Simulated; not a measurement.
# GaAs (honeycomb monolayer): band gap by G0W0 on PBE, part 2 of 2

How far does one-shot GW move the PBE gap of GaAs (honeycomb monolayer)?

PBE, then G0W0 on it, plane waves, PAW. Known limits of the many-body steps: finite bands, screening cutoff and k mesh; no spin-orbit coupling in G0W0; d shells not analysed; screening cutoff under 40 eV in some runs.

So far. Step 2 (The PBE band structure): Over mesh and path the gap is 1.123 eV, from k = (0.333, 0.333, 0.000) to k = Γ. The least direct gap found is 1.242 eV, at k = Γ. The program's warnings for this run: xc potential rough in thin density. Step 3 (G0W0 on the 6×6×1 mesh): Over 6 of 7 irreducible mesh points the G0W0 gap is 2.132 eV, from k = (0.333, 0.333, 0.000) to k = Γ. The PBE gap of this run on the mesh is 1.123 eV.

In doubt: masses and optical values from hybrid runs of this build are listed as unsure (in some of the runs), which bears on the screening that GW takes from such a start.

## 4. Spin-orbit coupling

This run has two-component orbitals with spin-orbit coupling.

This step: DFT, PBE with spin-orbit coupling, plane waves, PAW; PAW set soft_1.

Contents of input.yaml:

```yaml
crystal:
  lattice:
    - [4.0434596899, 0.0, 0.0]
    - [-2.021729845, 3.5017388106, 0.0]
    - [0.0, 0.0, 24.4]
  atoms:
    - { symbol: Ga, position: [0.3333333333, 0.6666666667, 0.4880720305] }
    - { symbol: As, position: [0.6666666667, 0.3333333333, 0.5119279695] }
  periodic: [true, true, false]
kpoints:
  mp_grid: { grid: [6, 6, 1] }
  band_path:
    path:
      - [0, 0, 0]
      - [0.5, 0, 0]
      - [0.3333333333333, 0.3333333333333, 0]
      - [0, 0, 0]
    npoints: 10
hamiltonian:
  xc: pbe
  pseudopotentials: { kind: paw_fr, paw: { folder: soft_1 } }
scf:
  occupations: { method: fermi_dirac, width: 0.02 }
  n_extra_bands: 8
magnetization:
  noncollinear: true
  spin_orbit: true
output:
  eigenvalues: true
```

Started as:

```
> dft run input.yaml --threads 4 --pin off --max-ram 17510MiB --backend cpu --events-out ev --progress --plain --runs-dir out
```

Numbers of over 12 decimals in the logs are rounded to 6 here.

Log:

```text
[...]
non-collinear run that drives no moment, with spin-orbit: no starting moment large enough to seed its density (crystal.atoms[].spin), no starting occupations that ask for one, no magnetisation constraint and no magnetic field, so the semilocal B_xc is pinned to zero
Crystal: 2 atoms, lattice volume = 345.483 Å³
Basis set: ecut = 420 eV, 6789 PW (Γ)
Bands: 36, of which v1, the nominal top of the filled ones, is band 28 counted from 1 (27 counted from 0)
Symmetry: 6 space group operations + 6 with time reversal
[...]
k-points: 7 of 36 (time reversal used)
Projection manifold: j_resolved (fully-relativistic pseudo-atomic orbitals)
[...]
SCF iter   1: F=—  HF=-8639.548376 eV  |F-HF|=—  |Δ(HF+E_count)|=         —  Δρ=1.44e-2  dr2=1.22e0  dr2_m=0.00e0 (ungated)  ethr=3.10e-3  |M|=0.00e0 ∫|m|=0.00e0 μB  |m|>n=0.0e0 m-floor=0.0e0 τ_xc=0.0e0  β_m=0.30  ⟨swp⟩=13.6  Hψ=1755  notcnv=0
[...]
spin=Noncollinear: Resta preconditioning applied to the charge; magnetization (m_x, m_y, m_z) channels mix plain (no charge-response kernel on spin).
SCF iter   2: F=—  HF=-8639.300419 eV  |F-HF|=—  |Δ(HF+E_count)|=   2.48e-1  Δρ=8.70e-3  dr2=2.71e-1  dr2_m=0.00e0 (ungated)  ethr=3.10e-3  |M|=0.00e0 ∫|m|=0.00e0 μB  |m|>n=0.0e0 m-floor=0.0e0 τ_xc=0.0e0  β_m=0.38  ⟨swp⟩=3.1  Hψ=386  notcnv=0  defer=26
[...]
SCF iter   9: F=-8639.258001 eV  HF=-8639.258001 eV  |F-HF|=1.36e-8  |Δ(HF+E_count)|=   6.67e-8  Δρ=1.61e-6  dr2=8.17e-9  dr2_m=0.00e0 (ungated)  ethr=3.57e-10  |M|=0.00e0 ∫|m|=0.00e0 μB  |m|>n=0.0e0 m-floor=0.0e0 τ_xc=0.0e0  ⟨swp⟩=19.9  Hψ=1595  notcnv=0
SCF 1 converged in 9 iterations: F = -8639.258001 eV  dr2 = 8.17e-9
[...]
SCF converged after 9 iterations
Magnetization: |M| = 0.0000 μB,  M = (+0.0000, +0.0000, +0.0000) μB
Absolute magnetization: 0.0000 μB (∫|m|)
  site 0: m = (+0.0000, +0.0000, +0.0000) μB, |m| = 0.0000 μB  (R = 0.99 Å)
  site 1: m = (+0.0000, +0.0000, +0.0000) μB, |m| = 0.0000 μB  (R = 0.99 Å)
Free energy (F): -8639.258001 eV
[...]
Internal energy: -8639.258001 eV  (E = F + TS)
E sigma→0 (E₀):  -8639.258001 eV
Fermi energy:    -4.606276 eV
[...]
--- Band table (eV; the first three rows and the last of 7) ---
  k-point 0: bands = [... 24 lower, -5.4087, -5.4087, -5.1917, -5.1917, -4.0529, -4.0529, -1.7742 (-1.7742°), -1.7742 (-1.7742°), ... 4 higher]
  k-point 1: bands = [... 24 lower, -6.7118, -6.6253, -5.7524, -5.7450, -2.7211, -2.6321, -1.5835 (-1.5835°), -1.5589 (-1.5589°), ... 4 higher]
  k-point 2: bands = [... 24 lower, -6.4491, -6.4302, -6.2369, -6.2207, -2.9466, -2.9002, -1.9828, -1.9815, ... 4 higher]
  k-point 6: bands = [... 24 lower, -8.3346, -8.2701, -5.1863, -5.1723, -3.3778, -3.3441, 0.2644, 0.2746, ... 4 higher]
  ° read free of the cell's end (the report's vacuum.weakly_bound_levels)
```

Elapsed: 19 s, on 4 threads of Arm Neoverse V1, shared host; peak memory 1.3 GiB; 75 s of CPU time.

Numbers from this step:

```
filled bands                    : 28
gap                             : 1.119 eV
valence top at                  : K
conduction bottom at            : Γ
least direct gap                : 1.139 eV
cell height                     : 24.4 Å
thickness between outer atoms   : 0.5821 Å
ionisation potential (top face) : 5.549 eV
electron affinity (top face)    : 4.430 eV
```

Over mesh and path the gap is 1.119 eV, from k = (0.333, 0.333, 0.000) to k = Γ. The least direct gap found is 1.139 eV, at k = Γ. PBE+SOC against PBE: 1.119 − 1.123 = −0.004 eV, with the same mesh, set of files (read in its fully relativistic form for the spin-orbit run) and cutoff, and both edges at the same k points.

## 5. Side by side

Each gap is the least one over the points named; times are wall times on shared hosts, not benchmarks. A G0W0 time includes the run's own self-consistent start. Rows marked * are further runs, not shown as steps, whose inputs differ from the G0W0 step on the same start in the columns given; solver thresholds can differ too.

```
    level   mesh       files, cutoff  bands summed, screening                          points  gap (eV)            valence top  conduction bottom  least direct gap (eV)     time
      PBE  6×6×1  soft_1 PAW, 420 eV                        -                   mesh and path     1.123  (0.333, 0.333, 0.000)                  Γ                  1.242    3.4 s
  PBE+SOC  6×6×1  soft_1 PAW, 420 eV                        -                   mesh and path     1.119  (0.333, 0.333, 0.000)                  Γ                  1.139     19 s
G0W0@PBE*  6×6×1  soft_1 PAW, 420 eV               124, 27 eV  6 of 7 irreducible mesh points     2.133                      Γ                  Γ                  2.133     21 s
G0W0@PBE*  6×6×1  soft_1 PAW, 420 eV               325, 54 eV  6 of 7 irreducible mesh points     2.167  (0.333, 0.333, 0.000)                  Γ                  2.244  1.7 min
 G0W0@PBE  6×6×1  soft_1 PAW, 420 eV               683, 90 eV  6 of 7 irreducible mesh points     2.132  (0.333, 0.333, 0.000)                  Γ                  2.258  9.1 min
G0W0@PBE*  3×3×1  soft_1 PAW, 420 eV               325, 54 eV   all 3 irreducible mesh points     1.805  (0.333, 0.333, 0.000)                  Γ                  1.898     27 s
```

## 6. What came out

| Quantity | Value |
| --- | --- |
| PBE gap over mesh and path | 1.123 eV, from k = (0.333, 0.333, 0.000) to k = Γ |
| G0W0@PBE gap over 6 of 7 irreducible mesh points | 2.132 eV, from k = (0.333, 0.333, 0.000) to k = Γ |
| PBE+SOC gap over mesh and path | 1.119 eV |
| GW settings | 6×6×1 mesh, 669 empty bands, screening to 90 eV, PAW set soft_1 files |
| known limits | finite bands, screening cutoff and k mesh; no spin-orbit coupling in G0W0; d shells not analysed; screening cutoff under 40 eV in some runs |

In words: Over 6 of 7 irreducible mesh points the G0W0 gap is 2.132 eV, from k = (0.333, 0.333, 0.000) to k = Γ. The PBE gap of this run on the mesh is 1.123 eV. The two states that bound the G0W0 gap lie that far apart at the start, so the correction of the gap is 2.132 − 1.123 = +1.009 eV. The valence state moves by −5.740 − (−5.178) = −0.562 eV and the conduction state by −3.608 − (−4.055) = +0.447 eV, on the run's own scale; how far single levels stand from their limit in bands is not shown. Both edges that PBE shows over mesh and path lie at k points where levels were corrected. Levels at other points were not corrected, so a lower G0W0 gap elsewhere in the zone is not ruled out. From 124 bands and 27 eV to 683 bands and 90 eV the gap moves by 2.132 − 2.133 = −0.001 eV (rung by rung 2.133, 2.167, 2.132 eV); bands and screening cutoff rise together, so their parts are not told apart. The states that bound the gap change along the series, so no limit is drawn and it is not known. With the 3×3×1 mesh in place of the 6×6×1 mesh and all else as in the G0W0@PBE row with 325 bands, the gap differs by 1.805 − 2.167 = −0.362 eV, and that of the start by 1.097 − 1.123 = −0.026 eV. G0W0 on other starts in this series, not shown as steps and not all at these settings: 2.901 eV on HSE06 (6×6×1, soft_1 PAW, 325 bands, 54 eV). PBE+SOC against PBE: 1.119 − 1.123 = −0.004 eV, with the same mesh, set of files (read in its fully relativistic form for the spin-orbit run) and cutoff, and both edges at the same k points. What spin-orbit coupling does to the G0W0 levels was not computed, so no sum with the G0W0 gap is formed. The G0W0 runs are scalar-relativistic. One-shot GW is known to converge slowly in bands for compounds with shallow d shells. The cell holds Ga; the filling of the d shell and its place against the gap were not analysed here. G0W0 is shown with one set of atomic data (soft_1 PAW), so the error from the files is not known here. A screening cutoff under 40 eV is crude: G0W0@PBE with 124 bands at 27 eV. Failed or unusable runs on PBE in this series, left out of the table: G0W0@PBE (6×6×1 mesh, soft_1 PAW files, 420 eV, 1230 empty bands) reached its time limit after 25 min.

[Paths, hosts, dates, memory and timing lines, banners, echoed tables and standing remarks are left out of the program output.]

[Logs are printed without paths, hosts, clocks, repeated set-up lines and the standing remarks that a program may print on its own settings, such as how far it seeks lower states.]

[Runs of the session that timed out or met a known fault of the program may be left out.]

[Cells called generated may have been cut or substituted from an entry of the Crystallography Open Database or the Materials Project.]

[Hosts, paths, dates, database ids (printed as entryN), source tags and the programs' standing remarks are cut or masked in the printed files.]
